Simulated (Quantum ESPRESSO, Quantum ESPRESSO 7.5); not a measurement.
# 1T-SnSe2, 2 layers, AA stacking, stepped through biaxial strain

Wanted: a table for 1T-SnSe2, 2 layers, AA stacking against biaxial strain, and what can be fitted to it.

Program: Quantum ESPRESSO 7.5. Level of theory: plane-wave DFT, PBE, GBRV ultrasoft pseudopotentials (geometry by pw.x at PBE-D3(BJ), GBRV ultrasoft). Results are calculated unless marked as measured.

**1. Set-up**

The cell holds 6 atoms: 4 Se and 2 Sn. Its edges and angles: a = 3.870 Å, b = 3.870 Å, c = 22.421 Å, α = 90.0°, β = 90.0°, γ = 120.0°. It derives from SnSe2. Vacuum lies along c.

Set-up: Cell and atoms are first relaxed with a D3(BJ) correction; each strained cell is then held and the atoms relax in it. A periodic run with 15 Å of vacuum in the starting cell gives the vacuum levels, and bands follow along a path.

Members -2, -1, 0, 1 and 2 took the same steps and show in the table alone.

**2. Variable-cell relaxation of the reference**

What the set-up leaves free in this member is relaxed.

The input, ref.relax.in:

```
&control
  prefix = 'ref.relax'
  outdir = './out'
  pseudo_dir = './pseudo'
  nstep = 80
  forc_conv_thr = 0.0004
  calculation = 'vc-relax'
  etot_conv_thr = 1e-06
/
&system
  ibrav = 0
  nat = 6
  ntyp = 2
  ecutwfc = 50
  ecutrho = 250
  vdw_corr = 'grimme-d3'
  dftd3_version = 4
  occupations = 'smearing'
  smearing = 'fd'
  degauss = 0.004
/
&electrons
  conv_thr = 1e-09
  mixing_beta = 0.4
  electron_maxstep = 120
  mixing_mode = 'plain'
/
&ions
/
&cell
  cell_dofree = '2Dxy'
  press_conv_thr = 0.3
/
ATOMIC_SPECIES
  Se  78.9710  se_pbe_v1.uspp.F.UPF
  Sn  118.7100  sn_pbe_v1.4.uspp.F.UPF
CELL_PARAMETERS angstrom
  3.87000000000000 0.00000000000000 0.00000000000000
  -1.93500000000000 3.35151831264578 0.00000000000000
  0.00000000000000 0.00000000000000 22.42097808570478
ATOMIC_POSITIONS crystal
  Se  0.666666666700 0.333333333300 0.334508154432
  Sn  0.000000000000 0.000000000000 0.381573207410
  Se  0.333333333300 0.666666666700 0.428638260388
  Se  0.666666666700 0.333333333300 0.571361739612
  Sn  0.000000000000 0.000000000000 0.618426792590
  Se  0.333333333300 0.666666666700 0.665491845568
K_POINTS automatic
  12 12 1 0 0 0
```

The run is started by

```
OMP_NUM_THREADS=1 mpirun -n 8 pw.x -nk 8 -in ref.relax.in > ref.relax.out
```

Output:

```text
Program PWSCF v.7.5 starts
[citation notice left out]

     Parallel version (MPI & OpenMP), running on       8 processor cores
     Number of MPI processes:                 8
     Threads/MPI process:                     1

     MPI processes distributed on     1 nodes
[...]
Current dimensions of program PWSCF are:
     Max number of different atomic species (ntypx) = 10
     Max number of k-points (npk) =  40000
     Max angular momentum in pseudopotentials (lmaxx) =  4
     Message from routine setup:
     using ibrav=0 with symmetry is DISCOURAGED, use correct ibrav instead

     K-points division:     npool     =       8
     Subspace diagonalization in iterative solution of the eigenvalue problem:
     a serial algorithm will be used

     G-vector sticks info
     --------------------
     sticks:   dense  smooth     PW     G-vecs:    dense   smooth      PW
     Sum         925     745    211               131109    93947   14821

     Using Slab Decomposition

     bravais-lattice index     =            0
     lattice parameter (alat)  =       7.3132  a.u.
     unit-cell volume          =    1962.4731 (a.u.)^3
     number of atoms/cell      =            6
     number of atomic types    =            2
     number of electrons       =        52.00
     number of Kohn-Sham states=           31
     kinetic-energy cutoff     =      50.0000  Ry
     charge density cutoff     =     250.0000  Ry
     scf convergence threshold =      1.0E-09
     mixing beta               =       0.4000
     number of iterations used =            8  plain     mixing
     energy convergence thresh.=      1.0E-06
     force convergence thresh. =      4.0E-04
     press convergence thresh. =      3.0E-01
     Exchange-correlation=  SLA  PW   PBX  PBC
                           (   1   4   3   4   0   0   0)
     nstep                     =           80

     celldm(1)=   7.313240  celldm(2)=   0.000000  celldm(3)=   0.000000
     celldm(4)=   0.000000  celldm(5)=   0.000000  celldm(6)=   0.000000

     crystal axes: (cart. coord. in units of alat)
               a(1) = (   1.000000   0.000000   0.000000 )
               a(2) = (  -0.500000   0.866025   0.000000 )
               a(3) = (   0.000000   0.000000   5.793534 )

     reciprocal axes: (cart. coord. in units 2 pi/alat)
               b(1) = (  1.000000  0.577350 -0.000000 )
               b(2) = (  0.000000  1.154701  0.000000 )
               b(3) = (  0.000000 -0.000000  0.172606 )

     PseudoPot. # 1 for Se read from file:
     ./pseudo/se_pbe_v1.uspp.F.UPF
     Pseudo is Ultrasoft + core correction, Zval =  6.0
     Generated by new atomic code, or converted to UPF format
     Using radial grid of  877 points,  6 beta functions with:
                l(1) =   0
                l(2) =   0
                l(3) =   1
                l(4) =   1
                l(5) =   2
                l(6) =   2
     Q(r) pseudized with  8 coefficients,  rinner =    1.300   1.300   1.300
                                                       1.300   1.300

     PseudoPot. # 2 for Sn read from file:
     ./pseudo/sn_pbe_v1.4.uspp.F.UPF
     Pseudo is Ultrasoft + core correction, Zval = 14.0
     Generated by new atomic code, or converted to UPF format
     Using radial grid of  891 points,  6 beta functions with:
                l(1) =   0
                l(2) =   0
                l(3) =   1
                l(4) =   1
                l(5) =   2
                l(6) =   2
     Q(r) pseudized with  8 coefficients,  rinner =    1.350   1.350   1.350
                                                       1.350   1.350

     atomic species   valence    mass     pseudopotential
     Se                6.00    78.97100     Se( 1.00)
     Sn               14.00   118.71000     Sn( 1.00)

     12 Sym. Ops., with inversion, found

   Cartesian axes

     site n.     atom                  positions (alat units)
         1        Se     tau(   1) = (   0.5000000   0.2886751   1.9379845  )
         2        Sn     tau(   2) = (   0.0000000   0.0000000   2.2106575  )
         3        Se     tau(   3) = (  -0.0000000   0.5773503   2.4833305  )
         4        Se     tau(   4) = (   0.5000000   0.2886751   3.3102039  )
         5        Sn     tau(   5) = (   0.0000000   0.0000000   3.5828769  )
         6        Se     tau(   6) = (  -0.0000000   0.5773503   3.8555499  )

     --------------------------------------------
     DFT-D3 Dispersion Correction (3-body terms):
     --------------------------------------------
       Reference C6 values for interpolation:

         atom   Coordination number   C6
         Se         0.000           427.35
         Se         0.990           427.57
         Se         1.981           421.05
         Sn         0.000          1255.14
         Sn         0.951          1084.09
         Sn         1.950          1010.83
         Sn         2.926           818.29
         Sn         3.912           672.20

       Values used:

         atom   Coordination number  R0_AB[au]  C6      C8
         Se         4.096            3.332    421.05  29958.36
         Sn         6.647            3.957    672.20  84369.06
         Se         4.166            3.332    421.05  29958.36
         Se         4.166            3.332    421.05  29958.36
         Sn         6.647            3.957    672.20  84369.06
         Se         4.096            3.332    421.05  29958.36

         Molecular C6 ( Ry / a.u.^6 ) =     17927.66

     number of k points=    19  Fermi-Dirac smearing, width (Ry)=  0.0040
                       cart. coord. in units 2pi/alat
        k(    1) = (   0.0000000   0.0000000   0.0000000), wk =   0.0138889
        k(    2) = (   0.0000000   0.0962250   0.0000000), wk =   0.0833333
        k(    3) = (   0.0000000   0.1924501   0.0000000), wk =   0.0833333
        k(    4) = (   0.0000000   0.2886751   0.0000000), wk =   0.0833333
        k(    5) = (   0.0000000   0.3849002   0.0000000), wk =   0.0833333
        k(    6) = (   0.0000000   0.4811252   0.0000000), wk =   0.0833333
        k(    7) = (   0.0000000  -0.5773503   0.0000000), wk =   0.0416667
        k(    8) = (   0.0833333   0.1443376   0.0000000), wk =   0.0833333
        k(    9) = (   0.0833333   0.2405626   0.0000000), wk =   0.1666667
        k(   10) = (   0.0833333   0.3367877   0.0000000), wk =   0.1666667
[...]
k(   19) = (   0.3333333   0.5773503   0.0000000), wk =   0.0277778

     Dense  grid:   131109 G-vectors     FFT dimensions: (  40,  40, 216)

     Smooth grid:    93947 G-vectors     FFT dimensions: (  36,  36, 192)

[...]
iteration #  1     ecut=    50.00 Ry     beta= 0.40
     Davidson diagonalization with overlap
     ethr =  1.00E-06,  avg # of iterations = 17.6

     negative rho (up, down):  4.444E-04 0.000E+00

     total cpu time spent up to now is       77.9 secs

     total energy              =    -493.08980953 Ry
     estimated scf accuracy    <       0.00509137 Ry

[...]
iteration # 11     ecut=    50.00 Ry     beta= 0.40
[...]
negative rho (up, down):  3.725E-04 0.000E+00

[...]
End of self-consistent calculation

[...]
the Fermi energy is     0.5369 ev

!    total energy              =    -493.09049929 Ry
     estimated scf accuracy    <          7.7E-10 Ry
     smearing contrib. (-TS)   =      -0.00025968 Ry
     internal energy E=F+TS    =    -493.09023961 Ry

     The total energy is F=E-TS. E is the sum of the following terms:
     one-electron contribution =   -1634.46032725 Ry
     hartree contribution      =     834.69460978 Ry
     xc contribution           =    -205.04954583 Ry
     ewald contribution        =     511.85247643 Ry
     DFT-D3 Dispersion         =      -0.12745275 Ry

     convergence has been achieved in  11 iterations

     negative rho (up, down):  3.725E-04 0.000E+00

     Forces acting on atoms (cartesian axes, Ry/au):

     atom    1 type  1   force =    -0.00000000    0.00000000   -0.06299440
     atom    2 type  2   force =     0.00000000    0.00000000    0.00052637
     atom    3 type  1   force =     0.00000000    0.00000000    0.06623903
     atom    4 type  1   force =     0.00000000    0.00000000   -0.06623903
     atom    5 type  2   force =     0.00000000    0.00000000   -0.00052637
     atom    6 type  1   force =    -0.00000000    0.00000000    0.06299440

     Total force =     0.129276     Total SCF correction =     0.000168

     Computing stress (Cartesian axis) and pressure

     negative rho (up, down):  3.725E-04 0.000E+00
          total   stress  (Ry/bohr**3)                   (kbar)     P=       14.66
   0.00002481   0.00000000   0.00000000            3.65        0.00        0.00
   0.00000000   0.00002481   0.00000000            0.00        3.65        0.00
   0.00000000   0.00000000   0.00024932            0.00        0.00       36.68

     Energy error            =      1.2E-01 Ry
     Gradient error          =      6.6E-02 Ry/Bohr
     Cell gradient error     =      3.7E+00 kbar

     number of scf cycles    =   3
     number of bfgs steps    =   2

     enthalpy           old  =    -492.9716334946 Ry
     enthalpy           new  =    -493.0904992918 Ry

     CASE: enthalpy          _new < enthalpy          _old

     new trust radius        =       0.2101649524 bohr
     new conv_thr            =       0.0000000010 Ry

     new unit-cell volume =   2210.07726 a.u.^3 (   327.49966 Ang^3 )
     density =      2.80545 g/cm^3

CELL_PARAMETERS (angstrom)
   4.106887768   0.000000000   0.000000000
  -2.053443884   3.556669138   0.000000000
   0.000000000   0.000000000  22.420978086

ATOMIC_POSITIONS (crystal)
Se               0.6666666667        0.3333333333        0.3188423057
Sn              -0.0000000000        0.0000000000        0.3816449456
Se               0.3333333333        0.6666666667        0.4445266989
Se               0.6666666667        0.3333333333        0.5554733011
Sn               0.0000000000        0.0000000000        0.6183550544
Se               0.3333333333        0.6666666667        0.6811576943

[...]
NEW-OLD atomic charge density approx. for the potential
     New effective cutoffs (rho, wfc):  248.57   49.80

     negative rho (up, down):  6.251E-04 0.000E+00

     total cpu time spent up to now is      104.1 secs

     per-process dynamical memory:   129.7 Mb

[...]
!    total energy              =    -493.12578057 Ry
[...]
Total force =     0.056166     Total SCF correction =     0.000117
[...]
number of bfgs steps    =   3
[...]
new trust radius        =       0.1198130642 bohr
[...]
!    total energy              =    -493.13495930 Ry
[...]
Total force =     0.022769     Total SCF correction =     0.000010
[...]
number of bfgs steps    =   4
[...]
new trust radius        =       0.1038002317 bohr
[...]
!    total energy              =    -493.14247928 Ry
[...]
Total force =     0.003594     Total SCF correction =     0.000031
[...]
number of bfgs steps    =   5
[...]
new trust radius        =       0.1141802548 bohr
[...]
!    total energy              =    -493.17302362 Ry
[...]
Total force =     0.030858     Total SCF correction =     0.000049
[...]
number of bfgs steps    =  16
[...]
new trust radius        =       0.2406458891 bohr
[...]
Self-consistent Calculation

     iteration #  1     ecut=    50.00 Ry     beta= 0.40
     Davidson diagonalization with overlap
     c_bands:  1 eigenvalues not converged
     c_bands:  1 eigenvalues not converged
     ethr =  1.00E-06,  avg # of iterations = 19.3

     negative rho (up, down):  1.401E-04 0.000E+00

     total cpu time spent up to now is      570.2 secs

     total energy              =    -493.01829206 Ry
     estimated scf accuracy    <       0.30700258 Ry

[...]
iteration # 14     ecut=    50.00 Ry     beta= 0.40
[...]
negative rho (up, down):  2.267E-04 0.000E+00

[...]
End of self-consistent calculation

          k = 0.0000 0.0000 0.0000 ( 11681 PWs)   bands (ev):

   -20.2821 -20.2821 -20.2821 -20.2821 -20.2431 -20.2431 -20.2325 -20.2325
   -20.2321 -20.2321 -12.7846 -12.5992 -11.4867 -11.2462  -5.1653  -4.5637
    -0.8915   0.2395   0.3341   0.3341   0.4740   0.4740   0.8082   0.8082
     0.8892   0.8892   2.2586   3.1747   4.0549   4.1265   5.4317

          k =-0.0000 0.0977 0.0000 ( 11745 PWs)   bands (ev):

   -20.2847 -20.2846 -20.2795 -20.2794 -20.2412 -20.2411 -20.2348 -20.2345
   -20.2328 -20.2325 -12.7171 -12.5327 -11.4361 -11.2004  -5.1495  -4.5997
    -0.9170  -0.2949  -0.1725   0.1088   0.2538   0.2570   0.4789   0.5993
     0.8395   0.9540   2.7601   3.2914   4.4742   4.5540   5.3773

          k =-0.0000 0.1955 0.0000 ( 11700 PWs)   bands (ev):

   -20.2922 -20.2921 -20.2720 -20.2718 -20.2408 -20.2407 -20.2346 -20.2345
   -20.2322 -20.2321 -12.5194 -12.3384 -11.2946 -11.0748  -5.1365  -4.7416
    -1.5675  -1.1661  -0.7290  -0.3490  -0.3197  -0.2868  -0.1578   0.5953
     0.7940   0.9671   2.9915   3.3026   4.7143   5.0922   5.7942

          k =-0.0000 0.2932 0.0000 ( 11706 PWs)   bands (ev):

   -20.3038 -20.3037 -20.2636 -20.2635 -20.2471 -20.2471 -20.2300 -20.2299
   -20.2264 -20.2264 -12.2084 -12.0346 -11.0949 -10.9058  -5.2481  -5.0460
    -2.5246  -2.0665  -1.3264  -0.9213  -0.7529  -0.5835  -0.3167   0.5449
     0.6644   0.8897   2.4872   2.9557   4.9018   5.2734   6.2383

          k =-0.0000 0.3909 0.0000 ( 11712 PWs)   bands (ev):

   -20.3164 -20.3163 -20.2583 -20.2582 -20.2529 -20.2528 -20.2247 -20.2247
   -20.2181 -20.2179 -11.8214 -11.6620 -10.8964 -10.7573  -5.6161  -5.4684
    -3.1921  -2.7842  -1.8007  -1.1921  -1.1049  -0.9329  -0.1506   0.3628
     0.5209   0.7823   2.0215   2.4072   4.9803   5.1751   6.3415

          k =-0.0000 0.4887 0.0000 ( 11728 PWs)   bands (ev):

   -20.3261 -20.3258 -20.2567 -20.2566 -20.2565 -20.2564 -20.2190 -20.2189
   -20.2118 -20.2116 -11.4376 -11.3031 -10.7789 -10.7047  -6.0186  -5.8948
    -3.6044  -3.2432  -1.9173  -1.3308  -1.2411  -1.1583  -0.1259   0.1956
     0.4159   0.6976   1.6985   2.0502   4.8951   5.0751   5.8703

[...]
-20.2947 -20.2947
[key lines of the parts left out:]
total energy              =    -493.17474149 Ry
the Fermi energy is     1.2548 ev
```

The job ended after 13 min (8 MPI ranks of Arm Neoverse V2, shared host; peak memory 1.8 GiB).

Relaxation path (22 of 23):

```
step  energy less that of the first step (eV)  largest force (eV/Å)  volume (Å³)
   1                                   0.0000                5.2076       290.81
   2                                  -2.8529                3.2729       306.56
   3                                  -4.4702                1.7031       320.96
   4                                  -4.9502                0.7811       327.50
   5                                  -5.0751                0.3462       327.41
   6                                  -5.1774                0.0585       323.19
   7                                  -5.2877                0.2622       315.33
   8                                  -5.4021                0.4594       303.74
   9                                  -5.4687                0.4010       292.19
  10                                  -5.4802                0.2063       291.89
  11                                  -5.4846                0.1965       292.24
  13                                  -5.5007                0.3025       291.77
  14                                  -5.5147                0.3950       290.96
  15                                  -5.5344                0.4754       289.52
  16                                  -5.5611                0.5220       287.53
  17                                  -5.5930                0.4891       284.67
  18                                  -5.6164                0.2811       281.90
  19                                  -5.6208                0.1219       281.94
  20                                  -5.6219                0.0136       282.00
  21                                  -5.6219                0.0026       282.13
  22                                  -5.6219                0.0027       282.14
  23                                  -5.5988                0.0027       282.14
```

```csv
cell as run,before,after,change
a (Å),3.870,3.812,-1.5 %
b (Å),3.870,3.812,-1.5 %
```

The atoms that moved most (Å, along periodic axes as changes of fractional coordinates times the final cell, across vacuum about the mean position):

| atom | dx | dy | dz | length |
| --- | --- | --- | --- | --- |
| Se6 | 0.000 | 0.000 | 0.929 | 0.929 |
| Se1 | 0.000 | 0.000 | -0.929 | 0.929 |
| Sn2 | 0.000 | 0.000 | -0.380 | 0.380 |
| Sn5 | 0.000 | 0.000 | 0.380 | 0.380 |
| Se3 | 0.000 | 0.000 | 0.170 | 0.170 |
| Se4 | 0.000 | 0.000 | -0.170 | 0.170 |

Final coordinates:

```xyz
6
Lattice="3.8119 0.0000 0.0000 -1.9059 3.3012 0.0000 0.0000 0.0000 22.4210" Properties=species:S:1:pos:R:3
Se    1.9059    1.1004    6.5709
Sn    0.0000    0.0000    8.1753
Se    0.0000    2.2008    9.7806
Se    1.9059    1.1004   12.6404
Sn    0.0000    0.0000   14.2457
Se    0.0000    2.2008   15.8501
```

 The last row is no step: it is a fresh SCF in the final cell with a new plane-wave basis, +23 meV from the row before, a sign that the cell is biased by the basis (Pulay stress).

This step gave:

```
free energy             : -6709.9666 eV
energy at zero smearing : -6709.9665 eV
Fermi energy            : 1.311 eV
```

(Part 1 of 8 ends here.)

[Logs are printed without paths, hosts, clocks, repeated set-up lines and the standing remarks that a program may print on its own settings, such as how far it seeks lower states.]

[Hosts, paths, dates, database ids (printed as entryN), source tags and the programs' standing remarks are cut or masked in the printed files.]

[Maps of the electrostatic potential energy from the unnamed code leave out the sawtooth potential of an applied field or a dipole correction, so their vacuum need not be flat; planar profiles and work functions include it.]
